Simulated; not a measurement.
## linear Pt chain: period, moment and channels by functional

How many channels does the linear Pt chain carry, and how sure is the answer?

Calculated with an electronic-structure code; DFT PBE, plane waves, PAW; relaxation of a chain's period, in the first sound run; inputs show where later runs differ.

Report form: the programs' logs are mostly left out.

**1. Set-up**

The cell holds 1 atom: 1 Pt. Cell: a = 7.500 Å, b = 7.500 Å, c = 2.530 Å, α = 90.0°, β = 90.0°, γ = 90.0°. Vacuum lies along a and b. The structure's axis is c.

**2. The relaxed wire, level PBE, cutoff 420 eV**

Band widths follow the bond lengths, so the chain is relaxed first. The atoms and the third cell vector are free; the box across stays fixed as vacuum. Moments are seeded so that a magnetic state can form if it lies lower. A Fermi-Dirac smearing is set since the result may be a metal. The pressure printed is a third of the stress's trace over the whole box, vacuum included; only the stress along the axis is relaxed.

Input file input.yaml:

```yaml
crystal:
  lattice:
    - [7.5, 0.0, 0.0]
    - [0.0, 7.5, 0.0]
    - [0.0, 0.0, 2.5296]
  atoms:
    - { symbol: Pt, position: [0.5, 0.5, 0.0], spin: 0.6 }
magnetization:
  spin_polarized: true
kpoints:
  mp_grid: { grid: [1, 1, 32] }
scf:
  occupations: { method: fermi_dirac, width: 0.05 }
hamiltonian:
  xc: pbe
relax:
  cell: { fix: [a, b, alpha, beta, gamma] }
  max_steps: 60
```

Launch:

```bash
> dft run input.yaml --threads 4 --pin off --max-ram 8192MiB --backend cpu --events-out ev --progress --plain --runs-dir out
```

The job ended after 6.6 s (4 threads of Arm Neoverse V2, shared host; peak memory 0.4 GiB).

The steps of the relaxation:

```csv
step,energy less that of the first step (eV),largest force component (eV/Å),pressure (GPa),volume (Å³)
1,0.0000,0.0000,-1.94,142.29
2,-0.1833,0.0000,-0.87,135.35
3,-0.1956,0.0000,0.61,130.14
4,-0.2083,0.0000,-0.08,132.27
5*,-0.2070,0.0000,-0.08,132.27
```

Relaxation steps marked * repeat the geometry before them on a plane-wave basis chosen anew for their cell, so energy and pressure can jump there.

```csv
cell as run,before,after,change
c (Å),2.530,2.352,-7.0 %
```

Final coordinates:

```
Pt
1.0
     7.50000    0.00000    0.00000
     0.00000    7.50000    0.00000
     0.00000    0.00000    2.35152
Pt
1
Direct
  0.50000 0.50000 0.00000
```

Numbers from this step:

```yaml
energy_at_zero_smearing: -12520.4145 eV
cell_length_along_the_wire: 2.352 Å
```

The cell's length comes to 2.352 Å with no moment.

**3. The perfect wire, level PBE, cutoff 420 eV**

This step: DFT PBE, plane waves, PAW; channels and complex bands of a perfect chain.

At the relaxed period the Bloch states of the perfect chain are found at each energy: those that move forward count the open channels, and those that decay describe how a disturbance dies away inside the wire itself. An energy step of 0.035 eV is under the 0.039 eV that the program asks for its thermal average at 300 K.

Input file input.yaml:

```yaml
crystal:
  lattice:
    - [7.5, 0.0, 0.0]
    - [0.0, 7.5, 0.0]
    - [0.0, 0.0, 2.3515161846]
  atoms:
    - { symbol: Pt, position: [0.5, 0.5, 0.0] }
kpoints:
  mp_grid: { grid: [1, 1, 35] }
  band_path: { path: ["Γ", Z], npoints: 60 }
scf:
  occupations: { method: fermi_dirac, width: 0.05 }
hamiltonian:
  xc: pbe
output:
  transmission:
    e_range: [-2, 2]
    de: 0.035
    kmesh: [1, 1]
    reduced_basis: true
    leads: [[0, 0]]
  dos: { projected: true, e_range: [-6, 4] }
  write_potential: true
  write_density: true
  volumetric_format: npy
  elf: true
```

It took 7.7 s on 4 threads; peak memory 0.42 GiB.

Numbers from this step:

| Quantity | Value |
| --- | --- |
| energy at zero smearing | -12520.4179 eV |
| channels at the energy nearest the Fermi level, one spin | 4 |
| conductance of the lead as this run defines it | 4.000 G₀ |
| band gap | 0 eV |

Table of open channels of the lead, one spin by energy, zero at the Fermi level:

```csv
energy (eV),"open channels of the lead, one spin"
-2.000,3
-1.790,3
-1.615,4
-1.405,6
-1.195,6
-0.985,6
-0.810,6
-0.600,6
-0.390,4
-0.215,4
-0.005,4
0.205,4
0.415,3
0.590,3
0.800,3
1.010,1
1.185,1
1.395,1
1.605,1
1.815,1
```

The slowest values at each energy, most degenerate partners merged, listed up to 1.5 1/Å. Table of Im kz of the slowest decaying states by energy, zero at the Fermi level:

```csv
energy (eV),decay 1 (Å⁻¹),decay 2 (Å⁻¹),decay 3 (Å⁻¹),decay 4 (Å⁻¹)
-2.000,0.297,0.522,0.526,1.42
-1.790,0.109,0.377,0.381,1.40
-1.615,0.155,0.166,1.39,1.40
-1.405,1.37,1.38,-,-
-1.195,1.35,1.35,-,-
-0.985,1.33,1.33,1.48,-
-0.810,1.31,1.32,1.47,-
-0.600,1.29,1.29,1.45,-
-0.390,0.173,0.174,1.27,1.27
-0.215,0.347,0.347,1.25,1.25
-0.005,0.465,0.465,1.23,1.23
0.205,0.549,0.549,1.21,1.21
0.415,0.0992,0.614,0.614,1.18
0.590,0.204,0.659,0.659,1.16
0.800,0.279,0.705,0.705,1.14
1.010,0.0724,0.335,0.745,0.745
1.185,0.122,0.373,0.773,0.773
1.395,0.157,0.412,0.804,0.804
1.605,0.180,0.445,0.831,0.831
1.815,0.196,0.473,0.856,0.856
```

Electronic bands along the path, in eV, zero at the Fermi level:

```csv
point,band 6,band 7,band 8,band 9,band 10,band 11,band 12,band 13
Γ,-1.76,-1.58,-1.58,0.92,0.92,3.61,3.61,5.60
halfway,-2.25,-2.25,-1.04,-1.04,-0.55,6.36,6.36,7.24
Z,-4.14,-0.44,-0.44,0.36,5.19,9.30,10.46,10.46
```

ELF in the ca plane at fractional y = 0.500, with atoms of Pt within 0.2 Å of it. It is the smooth field of the valence electrons, not physical close to the nuclei.

Ten even steps from '0' (0.00) to '9' (0.69), each cell a mean:
```
000000000000
000000000000
000000000000
000000000000
111100000111
222211111222
333322222333
444333333344
655444444455
887544444578
999754445799
999864446899
999854445899
987644444678
765444444456
544433333444
443332223334
332221112223
221111111112
110000000001
000000000000
000000000000
000000000000
000000000000
```
Columns run along c (2.4 Å), rows up along a (7.5 Å). Atoms in or near the plane, at fractional coordinates: Pt at (0.00, 0.50).

Valence density in the ca plane at fractional y = 0.500, with atoms of Pt within 0.2 Å of it. It is the smooth field of the valence electrons, not physical close to the nuclei.

Values in e/Å³, 24 rows by 12 columns, each cell a mean:
```
 0  0  0  0  0  0  0  0  0  0  0  0
 0  0  0  0  0  0  0  0  0  0  0  0
 0  0  0  0  0  0  0  0  0  0  0  0
 0  0  0  0  0  0  0  0  0  0  0  0
 0  0  0  0  0  0  0  0  0  0  0  0
 0  0  0  0  0  0  0  0  0  0  0  0
 0  0  0  0  0  0  0  0  0  0  0  0
 0  0  0  0  0  0  0  0  0  0  0  0
 1  1  1  0  0  0  0  0  0  0  1  1
 4  4  2  1  1  0  0  0  1  1  2  4
 9  8  6  3  2  1  1  1  2  3  6  8
12 11  8  5  2  1  1  1  2  5  8 11
11 10  7  4  2  1  1  1  2  4  7 10
 6  5  4  2  1  1  0  1  1  2  4  5
 2  1  1  1  0  0  0  0  0  1  1  1
 0  0  0  0  0  0  0  0  0  0  0  0
 0  0  0  0  0  0  0  0  0  0  0  0
 0  0  0  0  0  0  0  0  0  0  0  0
 0  0  0  0  0  0  0  0  0  0  0  0
 0  0  0  0  0  0  0  0  0  0  0  0
 0  0  0  0  0  0  0  0  0  0  0  0
 0  0  0  0  0  0  0  0  0  0  0  0
 0  0  0  0  0  0  0  0  0  0  0  0
 0  0  0  0  0  0  0  0  0  0  0  0
```
Columns run along c (2.4 Å), rows up along a (7.5 Å). Atoms in or near the plane, at fractional coordinates: Pt at (0.00, 0.50).

Electrostatic potential energy in the ca plane at fractional y = 0.500, with atoms of Pt within 0.2 Å of it. With pseudopotentials it is smooth inside the atoms' cores, unlike the true potential.

Ten even steps from '0' (-77 eV) to '9' (3 eV), each cell a mean:
```
999999999999
999999999999
999999999999
999999999999
999999999999
999999999999
999999999999
999999999999
778899999887
334688988643
001357875310
000147874100
000257875200
123578887532
667889998876
999999999999
999999999999
999999999999
999999999999
999999999999
999999999999
999999999999
999999999999
999999999999
```
Columns run along c (2.4 Å; values clipped at the 3rd and 97th percentile), rows up along a (7.5 Å). Atoms in or near the plane, at fractional coordinates: Pt at (0.00, 0.50).

By hand: the program gives 5.5098 × 10^14 S/m² over the cell's cross-section of 56.25 Å² = 5.625 × 10^-19 m², so one cell conducts 3.099 × 10^-4 S. Divided by G0 = 2e²/h = 7.748 × 10^-5 S this is 4.00 G0, a resistance of 3.23 kΩ.

At the computed energy nearest the Fermi level there are 4 channels a spin, and the thermal average gives 4.00 G₀.

**4. Relaxation of atoms and period**

This step: DFT RPBE, plane waves, PAW; relaxation of a chain's period.

The relaxation is repeated under another functional. RPBE strengthens the exchange enhancement and tends to longer, weaker bonds than PBE.

Input file input.yaml:

```yaml
crystal:
  lattice:
    - [7.5, 0.0, 0.0]
    - [0.0, 7.5, 0.0]
    - [0.0, 0.0, 2.5296]
  atoms:
    - { symbol: Pt, position: [0.5, 0.5, 0.0], spin: 0.6 }
magnetization:
  spin_polarized: true
kpoints:
  mp_grid: { grid: [1, 1, 32] }
scf:
  occupations: { method: fermi_dirac, width: 0.05 }
hamiltonian:
  xc: rpbe
relax:
  cell: { fix: [a, b, alpha, beta, gamma] }
  max_steps: 60
```

Run time: 7.7 s. Hardware: 4 threads; peak memory 0.41 GiB.

The steps of the relaxation:

```csv
step,energy less that of the first step (eV),largest force component (eV/Å),pressure (GPa),volume (Å³)
1,0.0000,0.0000,-1.70,142.29
2,-0.1507,0.0000,-0.62,135.35
3,-0.1582,0.0000,0.30,131.88
4,-0.1624,0.0000,-0.11,133.30
5,-0.1625,0.0000,-0.08,133.17
6*,-0.1612,0.0000,-0.08,133.17
```

Relaxation steps marked * repeat the geometry before them on a plane-wave basis chosen anew for their cell, so energy and pressure can jump there.

```csv
cell as run,before,after,change
c (Å),2.530,2.367,-6.4 %
```

Final coordinates:

```cif
data_structure
_symmetry_space_group_name_H-M 'P 1'
_symmetry_Int_Tables_number 1
_cell_length_a 7.5000
_cell_length_b 7.5000
_cell_length_c 2.3675
_cell_angle_alpha 90.000
_cell_angle_beta 90.000
_cell_angle_gamma 90.000
_cell_volume 133.17
loop_
_atom_site_label
_atom_site_type_symbol
_atom_site_fract_x
_atom_site_fract_y
_atom_site_fract_z
_atom_site_occupancy
Pt1 Pt 0.50000 0.50000 0.00000 1
```

The cell's length comes to 2.367 Å, +0.7 % against the first run, with no moment.

The cell shrank by 6.4 % in its periodic edges.

**5. Bands of the perfect wire, level RPBE, cutoff 420 eV**

This step: DFT RPBE, plane waves, PAW; channels and complex bands of a perfect chain.

The channels are counted again under RPBE, at the period that it gave.

Input file input.yaml:

```yaml
crystal:
  lattice:
    - [7.5, 0.0, 0.0]
    - [0.0, 7.5, 0.0]
    - [0.0, 0.0, 2.3674568528]
  atoms:
    - { symbol: Pt, position: [0.5, 0.5, 0.0] }
kpoints:
  mp_grid: { grid: [1, 1, 34] }
  band_path: { path: ["Γ", Z], npoints: 60 }
scf:
  occupations: { method: fermi_dirac, width: 0.05 }
hamiltonian:
  xc: rpbe
output:
  transmission:
    e_range: [-2, 2]
    de: 0.035
    kmesh: [1, 1]
    reduced_basis: true
    leads: [[0, 0]]
  dos: { projected: true, e_range: [-6, 4] }
```

Run time: 7.8 s. Hardware: 4 threads; peak memory 0.42 GiB.

Open channels of the lead, one spin against energy, zero at the Fermi level:

```csv
energy (eV),"open channels of the lead, one spin"
-2.000,3
-1.895,3
-1.790,3
-1.685,4
-1.615,4
-1.510,6
-1.405,6
-1.300,6
-1.195,6
-1.090,6
-0.985,6
-0.915,6
-0.810,6
-0.705,6
-0.600,6
-0.495,6
-0.390,4
-0.285,4
-0.215,4
-0.110,4
-0.005,4
0.100,4
0.205,4
0.310,3
0.415,3
0.485,3
0.590,3
0.695,3
0.800,3
0.905,1
1.010,1
1.115,1
1.185,1
1.290,1
1.395,1
1.500,1
1.605,1
1.710,1
1.815,1
1.885,1
```

At the computed energy nearest the Fermi level there are 4 channels a spin, and the thermal average gives 4.00 G₀.

**6. Relaxing the period, cutoff 500 eV**

This step: DFT r2SCAN, plane waves, PAW; relaxation of a chain's period.

The relaxation is repeated under another functional. r2SCAN also reads the kinetic-energy density; it often gives larger moments and wider gaps than PBE, at a higher cost. Against the first PBE run of this kind, the cutoff is 500 eV against 420.

Input file input.yaml:

```yaml
crystal:
  lattice:
    - [7.5, 0.0, 0.0]
    - [0.0, 7.5, 0.0]
    - [0.0, 0.0, 2.5296]
  atoms:
    - { symbol: Pt, position: [0.5, 0.5, 0.0], spin: 0.6 }
magnetization:
  spin_polarized: true
kpoints:
  mp_grid: { grid: [1, 1, 32] }
scf:
  occupations: { method: fermi_dirac, width: 0.05 }
hamiltonian:
  xc: r2scan
relax:
  cell: { fix: [a, b, alpha, beta, gamma] }
  max_steps: 60
```

Run time: 29 s. Hardware: 4 threads; peak memory 0.73 GiB.

The steps of the relaxation:

```csv
step,energy less that of the first step (eV),largest force component (eV/Å),pressure (GPa),volume (Å³)
1,0.0000,0.0000,-2.23,142.29
2,-0.2286,0.0000,-1.29,135.35
3,-0.2686,0.0000,0.79,128.42
4,-0.2853,0.0000,-0.23,131.25
5,-0.2862,0.0000,-0.07,130.75
6*,-0.2854,0.0000,-0.07,130.75
```

Relaxation steps marked * repeat the geometry before them on a plane-wave basis chosen anew for their cell, so energy and pressure can jump there.

```csv
cell as run,before,after,change
c (Å),2.530,2.324,-8.1 %
```

Final coordinates:

```
Pt
1.0
     7.50000    0.00000    0.00000
     0.00000    7.50000    0.00000
     0.00000    0.00000    2.32438
Pt
1
Direct
  0.50000 0.50000 0.00000
```

The cell's length comes to 2.324 Å, -1.2 % against the first run, with no moment.

The cell shrank by 8.1 % in its periodic edges.

**7. Bands of the perfect wire, level r2SCAN, cutoff 500 eV**

This step: DFT r2SCAN, plane waves, PAW; channels and complex bands of a perfect chain.

The channels are counted again under r2SCAN, at the period that it gave. Its window is narrower, to save time.

Input file input.yaml:

```yaml
crystal:
  lattice:
    - [7.5, 0.0, 0.0]
    - [0.0, 7.5, 0.0]
    - [0.0, 0.0, 2.3243777246]
  atoms:
    - { symbol: Pt, position: [0.5, 0.5, 0.0] }
kpoints:
  mp_grid: { grid: [1, 1, 35] }
  band_path: { path: ["Γ", Z], npoints: 60 }
scf:
  occupations: { method: fermi_dirac, width: 0.05 }
hamiltonian:
  xc: r2scan
output:
  transmission:
    e_range: [-0.7, 0.7]
    de: 0.035
    kmesh: [1, 1]
    reduced_basis: true
    leads: [[0, 0]]
  dos: { projected: true, e_range: [-6, 4] }
```

Run time: 9.9 s. Hardware: 4 threads; peak memory 0.73 GiB; 33 s of CPU time.

The open channels of the lead, one spin by energy, zero at the Fermi level:

energy (eV), open channels of the lead, one spin and a bar from the least value:
```
   -0.700       6.00 ##############################
   -0.665       6.00 ##############################
   -0.595       6.00 ##############################
   -0.560       6.00 ##############################
   -0.490       4.00 ##########
   -0.455       4.00 ##########
   -0.420       4.00 ##########
   -0.350       4.00 ##########
   -0.315       4.00 ##########
   -0.280       4.00 ##########
   -0.210       4.00 ##########
   -0.175       4.00 ##########
   -0.105       4.00 ##########
   -0.070       4.00 ##########
   -0.035       4.00 ##########
    0.000       4.00 ##########
    0.035       4.00 ##########
    0.070       4.00 ##########
    0.105       4.00 ##########
    0.175       4.00 ##########
    0.210       4.00 ##########
    0.280       4.00 ##########
    0.315       4.00 ##########
    0.350       4.00 ##########
    0.420       3.00 
    0.455       3.00 
    0.490       3.00 
    0.560       3.00 
    0.595       3.00 
    0.665       3.00 
    0.700       3.00
```

At the computed energy nearest the Fermi level there are 4 channels a spin, and the thermal average gives 4.00 G₀.

**8. The relaxed wire**

This step: DFT PBEsol, plane waves, PAW; relaxation of a chain's period.

The relaxation is repeated under another functional. PBEsol weakens PBE's gradient terms and usually lands between LDA and PBE.

Input file input.yaml:

```yaml
crystal:
  lattice:
    - [7.5, 0.0, 0.0]
    - [0.0, 7.5, 0.0]
    - [0.0, 0.0, 2.5296]
  atoms:
    - { symbol: Pt, position: [0.5, 0.5, 0.0], spin: 0.6 }
magnetization:
  spin_polarized: true
kpoints:
  mp_grid: { grid: [1, 1, 32] }
scf:
  occupations: { method: fermi_dirac, width: 0.05 }
hamiltonian:
  xc: pbesol
relax:
  cell: { fix: [a, b, alpha, beta, gamma] }
  max_steps: 60
```

Wall time 7.2 s (4 threads); peak memory 0.41 GiB.

Relaxation path:

```csv
step,energy less that of the first step (eV),largest force component (eV/Å),pressure (GPa),volume (Å³)
1,0.0000,0.0000,-2.33,142.29
2,-0.2397,0.0000,-1.34,135.35
3,-0.2839,0.0000,0.78,128.28
4,-0.3004,0.0000,-0.23,131.10
5,-0.3012,0.0000,-0.07,130.59
6*,-0.3000,0.0000,-0.07,130.59
```

Relaxation steps marked * repeat the geometry before them on a plane-wave basis chosen anew for their cell, so energy and pressure can jump there.

```csv
cell as run,before,after,change
c (Å),2.530,2.322,-8.2 %
```

The relaxed structure:

```cif
data_structure
_symmetry_space_group_name_H-M 'P 1'
_symmetry_Int_Tables_number 1
_cell_length_a 7.5000
_cell_length_b 7.5000
_cell_length_c 2.3217
_cell_angle_alpha 90.000
_cell_angle_beta 90.000
_cell_angle_gamma 90.000
_cell_volume 130.59
loop_
_atom_site_label
_atom_site_type_symbol
_atom_site_fract_x
_atom_site_fract_y
_atom_site_fract_z
_atom_site_occupancy
Pt1 Pt 0.50000 0.50000 0.00000 1
```

The cell's length comes to 2.322 Å, -1.3 % against the first run, with no moment.

The cell shrank by 8.2 % in its periodic edges.

**9. The perfect wire, level PBEsol, cutoff 420 eV**

This step: DFT PBEsol, plane waves, PAW; channels and complex bands of a perfect chain.

The channels are counted again under PBEsol, at the period that it gave.

Input file input.yaml:

```yaml
crystal:
  lattice:
    - [7.5, 0.0, 0.0]
    - [0.0, 7.5, 0.0]
    - [0.0, 0.0, 2.3216704952]
  atoms:
    - { symbol: Pt, position: [0.5, 0.5, 0.0] }
kpoints:
  mp_grid: { grid: [1, 1, 35] }
  band_path: { path: ["Γ", Z], npoints: 60 }
scf:
  occupations: { method: fermi_dirac, width: 0.05 }
hamiltonian:
  xc: pbesol
output:
  transmission:
    e_range: [-2, 2]
    de: 0.035
    kmesh: [1, 1]
    reduced_basis: true
    leads: [[0, 0]]
  dos: { projected: true, e_range: [-6, 4] }
```

It took 7.5 s on 4 threads; peak memory 0.42 GiB.

At the computed energy nearest the Fermi level there are 4 channels a spin, and the thermal average gives 4.00 G₀.

**10. The series together**

Times are for 4 threads of Arm Neoverse V2, shared host. The series side by side:

```csv
no.,level,conductance of the lead as this run defines it (G₀),time,memory (GiB)
1,PBE,4.000,7.7 s,0.42
2,RPBE,4.000,7.8 s,0.42
3,r2SCAN,4.000,9.9 s,0.73
4,PBEsol,4.000,7.5 s,0.42
```

(Part 1 of 2 ends here.)

[Logs are printed without paths, hosts, clocks, repeated set-up lines and the standing remarks that a program may print on its own settings, such as how far it seeks lower states.]

[Hosts, paths, dates, database ids (printed as entryN), source tags and the programs' standing remarks are cut or masked in the printed files.]
